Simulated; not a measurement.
**W in Ru(0001), 2x2: scattering by a point defect**

How strong a scatterer is W in Ru(0001), 2x2, and does relaxation matter?

Calculated with an electronic-structure code; plane-wave DFT, PBE, PAW files; ballistic transport by layer matching (Landauer), zero bias; PAW set soft_1, in the first sound run; inputs show where later runs differ.

Most raw output is cut from this account.

**1. The starting structure**

The cell holds 64 atoms: 63 Ru and 1 W. Cell: a = 5.412 Å, b = 5.412 Å, c = 34.255 Å, α = 90.0°, β = 90.0°, γ = 120.0°. It derives from Ru. Regions: lead, 40 atoms (40 Ru); scattering region, 24 atoms (23 Ru and 1 W). The structure is stacked along c, and the current runs across the ab planes.

**2. Transmission at ideal sites**

The defect sits in one plane of the supercell, all atoms on ideal sites; the layers about the cell's end are the lead. The mesh across the current, 12×12, is finer than the density's, because channels open and close sharply across the zone. Energies from -0.1 to 0.1 eV in steps of 0.05 eV are too few for the program's thermal sum, so it prints no conductance; for a metal the transmission near the Fermi level serves, at a fraction of the cost.

input.yaml

```yaml
crystal:
  lattice:
    - [5.4116, 0.0, 0.0]
    - [-2.7058, 4.6865830751, 0.0]
    - [0.0, 0.0, 34.2552]
  atoms:
    - { symbol: Ru, position: [0.1666666667, 0.3333333333, 0.03125] }
    - { symbol: Ru, position: [0.1666666667, 0.8333333333, 0.03125] }
    - { symbol: Ru, position: [0.6666666667, 0.3333333333, 0.03125] }
    - { symbol: Ru, position: [0.6666666667, 0.8333333333, 0.03125] }
    - { symbol: Ru, position: [0.3333333333, 0.1666666667, 0.09375] }
    - { symbol: Ru, position: [0.3333333333, 0.6666666667, 0.09375] }
    - { symbol: Ru, position: [0.8333333333, 0.1666666667, 0.09375] }
    - { symbol: Ru, position: [0.8333333333, 0.6666666667, 0.09375] }
[... 52 atom lines left out ...]
    - { symbol: Ru, position: [0.3333333333, 0.1666666667, 0.96875] }
    - { symbol: Ru, position: [0.3333333333, 0.6666666667, 0.96875] }
    - { symbol: Ru, position: [0.8333333333, 0.1666666667, 0.96875] }
    - { symbol: Ru, position: [0.8333333333, 0.6666666667, 0.96875] }
kpoints:
  mp_grid: { grid: [5, 5, 1] }
hamiltonian:
  xc: pbe
  pseudopotentials: { kind: paw, paw: { folder: soft_1 } }
scf:
  occupations: { method: fermi_dirac, width: 0.1 }
output:
  transmission: { leads: [[0, 8]], kmesh: [12, 12], e_range: [-0.1, 0.1], de: 0.05 }
  write_potential: true
  write_density: true
  volumetric_format: npy
  elf: true
```

The run is started by

```
> dft run input.yaml --threads 4 --pin off --max-ram 15360MiB --backend cpu --events-out ev --progress --plain --runs-dir out
```

The job ended after 7.8 min (4 threads of Intel Xeon Platinum 8259CL at 2.50GHz (Skylake/Cascade Lake), shared host; peak memory 8.2 GiB).

Numbers from this step:

```
free energy                                    : -380746.7199 eV
energy at zero smearing                        : -380745.7124 eV
Fermi energy                                   : 23.41 eV
cell area                                      : 25.36 Å²
transmission per spin nearest the Fermi level  : 4.665
open channels per spin nearest the Fermi level : 5.931
step of the lead's potential                   : 1.8 meV
```

Per spin. Transmission, zone mean against energy, zero at the Fermi level:

| energy (eV) | transmission, zone mean |
| --- | --- |
| -0.1000 | 4.74 |
| -0.0500 | 4.77 |
| 0.0000 | 4.67 |
| 0.0500 | 4.66 |
| 0.1000 | 4.43 |

Per spin. The open channels, zone mean, lead by energy, zero at the Fermi level:

```
energy (eV)  open channels, zone mean, lead
    -0.1000                            5.64
    -0.0500                            6.01
     0.0000                            5.93
     0.0500                            5.81
     0.1000                            5.22
```

Transmission over k1 and k2. At 0.0000 eV from the Fermi level.

Values, 12 rows by 12 columns:
```
 3.8  4.9  4.4  2.7  2.7  4.4  4.9  3.8  4.5  3.4  3.4  4.5
 2.7  4.4  4.6  4.6  4.5  4.6  4.6  4.4  2.7  3.4  2.8  3.4
 1.9  2.7  4.6  6.4  5.2  5.2  6.4  4.6  2.7  1.9  3.4  3.4
 2.7  2.7  4.5  5.2  6.3  9.1  6.3  5.2  4.5  2.7  2.7  4.5
 3.8  4.4  4.6  5.2  9.1 11.2 11.2  9.1  5.2  4.6  4.4  3.8
 4.7  4.9  4.6  6.4  6.3 11.2 11.2 11.2  6.3  6.4  4.6  4.9
 3.8  3.8  4.4  4.6  5.2  9.1 11.2 11.2  9.1  5.2  4.6  4.4
 2.7  4.5  2.7  2.7  4.5  5.2  6.3  9.1  6.3  5.2  4.5  2.7
 1.9  3.4  3.4  1.9  2.7  4.6  6.4  5.2  5.2  6.4  4.6  2.7
 2.7  3.4  2.8  3.4  2.7  4.4  4.6  4.6  4.5  4.6  4.6  4.4
 3.8  4.5  3.4  3.4  4.5  3.8  4.9  4.4  2.7  2.7  4.4  4.9
 4.7  3.8  2.7  1.9  2.7  3.8  4.7  3.8  2.7  1.9  2.7  3.8
```
Columns: k1 (b1) from -0.5 to 0.417; rows upwards: k2 (b2) from -0.5 to 0.417.

Open channels over k1 and k2. At 0.0000 eV from the Fermi level.

Ten even steps from '0' (3.0) to '9' (12.0):
```
342112434224
122222221212
012444421022
112448442114
322489984223
342449994424
332248998422
141124484421
022012444421
121212222222
342243421124
331013331013
```
Columns: k1 (b1) from -0.5 to 0.417; rows upwards: k2 (b2) from -0.5 to 0.417.

Valence density in the ca plane at fractional y = 0.333, with atoms of Ru and W within 0.2 Å of it. It is the smooth field of the valence electrons, not physical close to the nuclei.

Values in units of 1e0 e/Å³, 8 rows by 16 columns, each cell a mean:
```
0.4 0.3 1.2 0.8 0.4 0.4 0.8 1.2 0.4 0.4 0.5 1.5 0.4 0.4 0.4 1.5
2.6 1.1 0.6 0.5 1.8 1.9 0.5 0.6 1.1 2.6 0.5 0.7 0.6 2.9 0.6 0.7
7.9 3.3 0.3 0.4 5.5 5.8 0.4 0.3 3.1 8.0 0.6 0.3 1.4 8.9 1.4 0.3
2.9 1.3 0.5 0.5 2.1 2.2 0.5 0.5 1.2 3.0 0.5 0.6 0.7 3.3 0.7 0.6
0.4 0.3 1.2 0.8 0.4 0.4 0.8 1.2 0.4 0.4 0.5 1.5 0.4 0.4 0.4 1.5
2.6 1.1 0.6 0.5 1.8 1.9 0.5 0.6 1.0 2.1 0.5 0.7 0.6 2.9 0.6 0.7
7.9 3.3 0.3 0.4 5.5 5.8 0.4 0.3 2.4 4.9 0.6 0.3 1.4 8.9 1.4 0.3
2.9 1.3 0.5 0.5 2.1 2.2 0.5 0.5 1.1 2.4 0.5 0.6 0.7 3.3 0.7 0.6
```
Columns run along c (16.0 Å, from fractional 0.27 to 0.73 of the cell), rows up along a (5.4 Å). Atoms in or near the plane, at fractional coordinates: Ru at (0.28, 0.17), Ru at (0.28, 0.67), Ru at (0.41, 0.17), Ru at (0.41, 0.67), W at (0.53, 0.17), Ru at (0.53, 0.67), Ru at (0.66, 0.17), Ru at (0.66, 0.67).

Electrostatic potential energy in the ca plane at fractional y = 0.333, with atoms of Ru and W within 0.2 Å of it. With pseudopotentials it is smooth inside the atoms' cores, unlike the true potential.

Values in eV, 8 rows by 16 columns, each cell a mean:
```
 20  22   3  10  21  21  11   2  21  19  17  -3  21  20  21  -3
-14   7  16  18  -3  -4  18  15   8 -14  19  13  16 -18  16  13
-57 -19  23  22 -39 -41  22  23 -17 -58  16  23   4 -65   3  23
-18   5  17  19  -7  -8  19  17   6 -18  19  16  15 -23  15  16
 20  22   3  10  21  21  11   2  21  19  17  -3  21  20  21  -3
-14   7  16  18  -3  -4  18  15   8  -7  18  13  16 -18  16  13
-57 -19  23  22 -39 -41  22  23  -5 -21  15  23   4 -65   3  23
-18   5  17  19  -7  -8  19  17   6  -9  18  16  15 -23  15  16
```
Columns run along c (16.0 Å, from fractional 0.27 to 0.73 of the cell; values clipped at the 3rd and 97th percentile), rows up along a (5.4 Å). Atoms in or near the plane, at fractional coordinates: Ru at (0.28, 0.17), Ru at (0.28, 0.67), Ru at (0.41, 0.17), Ru at (0.41, 0.67), W at (0.53, 0.17), Ru at (0.53, 0.67), Ru at (0.66, 0.17), Ru at (0.66, 0.67).

ELF in the ca plane at fractional y = 0.333, with atoms of Ru and W within 0.2 Å of it. It is the smooth field of the valence electrons, not physical close to the nuclei.

Ten even steps from '0' (0.15) to '9' (0.66), each cell a mean:
```
22222125421222222135422322232245312222221255
22222125421222222135412323232145312222221245
35632222222246532222222257522222222356422222
78873222222388862221222588842221222688732222
77783232232487872232332686852332322777832322
68873221122378862221222488842221222688732211
24532212222235422223222246422223222245322222
22222125421222222135412333332145312222221255
22222125421222222135422211122245312222221245
35632222222246532222232257523322222356322222
78873222222388862221232697952321222688732222
87783232232487872232332770772332322777842322
68873221122378862221232598952321222688732211
24532222222235422222223146413222222245322222
```
Columns run along c (16.0 Å, from fractional 0.27 to 0.73 of the cell), rows up along a (5.4 Å). Atoms in or near the plane, at fractional coordinates: Ru at (0.28, 0.17), Ru at (0.28, 0.67), Ru at (0.41, 0.17), Ru at (0.41, 0.67), W at (0.53, 0.17), Ru at (0.53, 0.67), Ru at (0.66, 0.17), Ru at (0.66, 0.67).

Over the solved energies the transmission per spin lies between 4.43 and 4.77, out of 5.72 channels of the lead on average (up to 6.01).

**3. Resistance at ideal sites**

This step: plane-wave DFT, PBE, PAW files; ballistic transport by layer matching (Landauer), zero bias; area resistance of the defect plane and resistivity an atomic per cent; PAW set soft_1.

This step gave:

```
area resistance                                                                                 : 0.1434 fΩ m²
T over the leads' mean channel count                                                            : 0.7942
resistivity per at.% scaled from this dense plane, with the factor 3/4 for isotropic scattering : 2.009 µΩ cm
```

Averaged over the energies near the Fermi level, 79.4 % of the channels pass, which makes 0.143 fΩ m².

By hand, with T and the leads' channels N averaged over the energies near the Fermi level: RA = A (h/2e²)(1/T − 1/N) = 25.36×10⁻²⁰ m² × 12 906 Ω × (1/4.699 − 1/5.917) = 0.143 fΩ m². Per atomic per cent: RA × A / V_atom × 0.01 × 3/4 = 2.01 µΩ cm, with the host's V_atom = 13.57 Å³.

**4. Relaxing the neighbours**

The neighbours of the defect are let go while the lead's layers stay on their sites, since a lead must repeat to 0.01 Å.

This step: plane-wave DFT, PBE, PAW files; relaxation with the lead's layers held; PAW set soft_1.

Changes to input.yaml since step 2:

```diff
@@ -77,7 +77,6 @@
   occupations: { method: fermi_dirac, width: 0.1 }
-output:
-  transmission: { leads: [[0, 8]], kmesh: [12, 12], e_range: [-0.1, 0.1], de: 0.05 }
-  write_potential: true
-  write_density: true
-  volumetric_format: npy
-  elf: true
+relax:
+  f_tol: 0.03
+  max_steps: 40
+  constraints:
+    - { sites: [0, 1, 2, 3, 4, 5, 6, 7, 8, 9, 10, 11, 12, 13, 14, 15, 16, 17, 18, 19, 44, 45, 46, 47, 48, 49, 50, 51, 52, 53, 54, 55, 56, 57, 58, 59, 60, 61, 62, 63] }
```

It took 7.1 min on 4 threads; peak memory 8.3 GiB; 27 min of CPU time.

Step by step:

| step | energy less that of the first step (eV) | largest force component (eV/Å) |
| --- | --- | --- |
| 1 | 0.0000 | 0.3091 |
| 2 | -0.0276 | 0.1267 |
| 3 | -0.0391 | 0.0252 |
| 4 | -0.0391 | 0.0251 |

The atoms that moved most (Å):

| atom | dx | dy | dz | length |
| --- | --- | --- | --- | --- |
| Ru30 | 0.000 | 0.009 | -0.025 | 0.026 |
| Ru29 | 0.008 | -0.005 | -0.025 | 0.026 |
| Ru31 | -0.008 | -0.005 | -0.025 | 0.026 |
| Ru27 | 0.000 | 0.008 | -0.025 | 0.026 |
| Ru26 | -0.007 | -0.004 | -0.025 | 0.026 |
| Ru28 | 0.007 | -0.004 | -0.025 | 0.026 |
| Ru39 | -0.008 | -0.005 | 0.017 | 0.019 |
| Ru38 | 0.000 | 0.009 | 0.017 | 0.019 |

This step gave:

* free energy: -380746.7593 eV
* energy at zero smearing: -380745.7549 eV

The largest force component on a free atom ends at 0.025 eV/Å, under the tolerance of 0.03, after 4 steps.

**5. Transmission after relaxation, relaxed yes**

The transmission is solved again on the relaxed atoms.

This step: plane-wave DFT, PBE, PAW files; ballistic transport by layer matching (Landauer), zero bias; PAW set soft_1.

input.yaml

```yaml
crystal:
  lattice:
    - [5.4116, 0.0, 0.0]
    - [-2.7058, 4.6865830751, 0.0]
    - [0.0, 0.0, 34.2552]
  atoms:
    - { symbol: Ru, position: [0.1666666667, 0.3333333333, 0.03125] }
    - { symbol: Ru, position: [0.1666666667, 0.8333333333, 0.03125] }
    - { symbol: Ru, position: [0.6666666667, 0.3333333333, 0.03125] }
    - { symbol: Ru, position: [0.6666666667, 0.8333333333, 0.03125] }
    - { symbol: Ru, position: [0.3333333333, 0.1666666667, 0.09375] }
    - { symbol: Ru, position: [0.3333333333, 0.6666666667, 0.09375] }
    - { symbol: Ru, position: [0.8333333333, 0.1666666667, 0.09375] }
    - { symbol: Ru, position: [0.8333333333, 0.6666666667, 0.09375] }
[... 52 atom lines left out ...]
    - { symbol: Ru, position: [0.3333333333, 0.1666666667, 0.96875] }
    - { symbol: Ru, position: [0.3333333333, 0.6666666667, 0.96875] }
    - { symbol: Ru, position: [0.8333333333, 0.1666666667, 0.96875] }
    - { symbol: Ru, position: [0.8333333333, 0.6666666667, 0.96875] }
kpoints:
  mp_grid: { grid: [5, 5, 1] }
hamiltonian:
  xc: pbe
  pseudopotentials: { kind: paw, paw: { folder: soft_1 } }
scf:
  occupations: { method: fermi_dirac, width: 0.1 }
output:
  transmission:
    leads: [[0, 8]]
    kmesh: [10, 10]
    e_range: [-0.05, 0.05]
    de: 0.05
  write_potential: true
  write_density: true
  volumetric_format: npy
```

Elapsed: 5 min, on 4 threads; peak memory 8.3 GiB; 17 min of CPU time.

This step gave:

```
free energy                                    : -380746.7591 eV
energy at zero smearing                        : -380745.7546 eV
transmission per spin nearest the Fermi level  : 4.477
open channels per spin nearest the Fermi level : 5.28
```

Per spin. The transmission, zone mean by energy, zero at the Fermi level:

```
energy (eV)  transmission, zone mean
    -0.0500                     4.44
     0.0000                     4.48
     0.0500                     4.73
```

Transmission over k1 and k2. At 0.0000 eV from the Fermi level.

Ten even steps from '_' (1.9) to '@' (11.2):
```
__::::::::::________
__::::::::::::______
__::::==**==::::____
__::::**@@@@**::::__
::::::==@@@@@@==::::
____::::**@@@@**::::
______::::==**==::::
________::::::::::::
__________::::::::::
::________::________
```
Columns: k1 (b1) from -0.5 to 0.4; rows upwards: k2 (b2) from -0.5 to 0.4.

Over the solved energies the transmission per spin lies between 4.44 and 4.73, out of 5.5 channels of the lead on average (up to 6.06).

**6. Resistance after relaxation**

This step: plane-wave DFT, PBE, PAW files; ballistic transport by layer matching (Landauer), zero bias; area resistance of the defect plane and resistivity an atomic per cent; PAW set soft_1.

This step gave:

```yaml
area_resistance: 0.1246 fΩ m²
t_over_the_leads_mean_channel_count: 0.8269
resistivity_per_at_scaled_from_this_dense_plane_with_the_factor_3_over_4_for_isotropic_scattering: 1.746 µΩ cm
```

Averaged over the energies near the Fermi level, 82.7 % of the channels pass, which makes 0.125 fΩ m², against 0.143 on ideal sites.

**7. Outcome**

| Item | Value |
| --- | --- |
| share of channels that pass, rigid | 0.794 |
| area resistance, rigid | 0.143 fΩ m² |
| resistivity per at.% from the area resistance, times 3/4, rigid | 2.01 µΩ cm |
| share of channels that pass, relaxed | 0.827 |
| area resistance, relaxed | 0.125 fΩ m² |
| resistivity per at.% from the area resistance, times 3/4, relaxed | 1.75 µΩ cm |

In words: The plane of defects adds 0.12 fΩ m². Scaled to one atomic per cent that is 2.3 µΩ cm as it stands and 1.7 with the factor 3/4 for isotropic scattering on a spherical Fermi surface; with the reflection in place of the resistance taken as linear in the density it would be 1.4. These are rough estimates of the dilute value, not bounds. One W in each 2x2 cell reflects 17 % of the lead's channels. The relaxed cell differs by -13 % in resistance; between the two runs the lead's own channel count goes from 5.92 to 5.5, so sampling may have a part in it. The defects form a dense periodic sheet that scatters coherently, unlike a dilute random alloy. T and N are means over the solved energies nearest the Fermi level. Spin-orbit coupling is left out, which matters for W.

[Logs are printed without paths, hosts, clocks, repeated set-up lines and the standing remarks that a program may print on its own settings, such as how far it seeks lower states.]

[Hosts, paths, dates, database ids (printed as entryN), source tags and the programs' standing remarks are cut or masked in the printed files.]
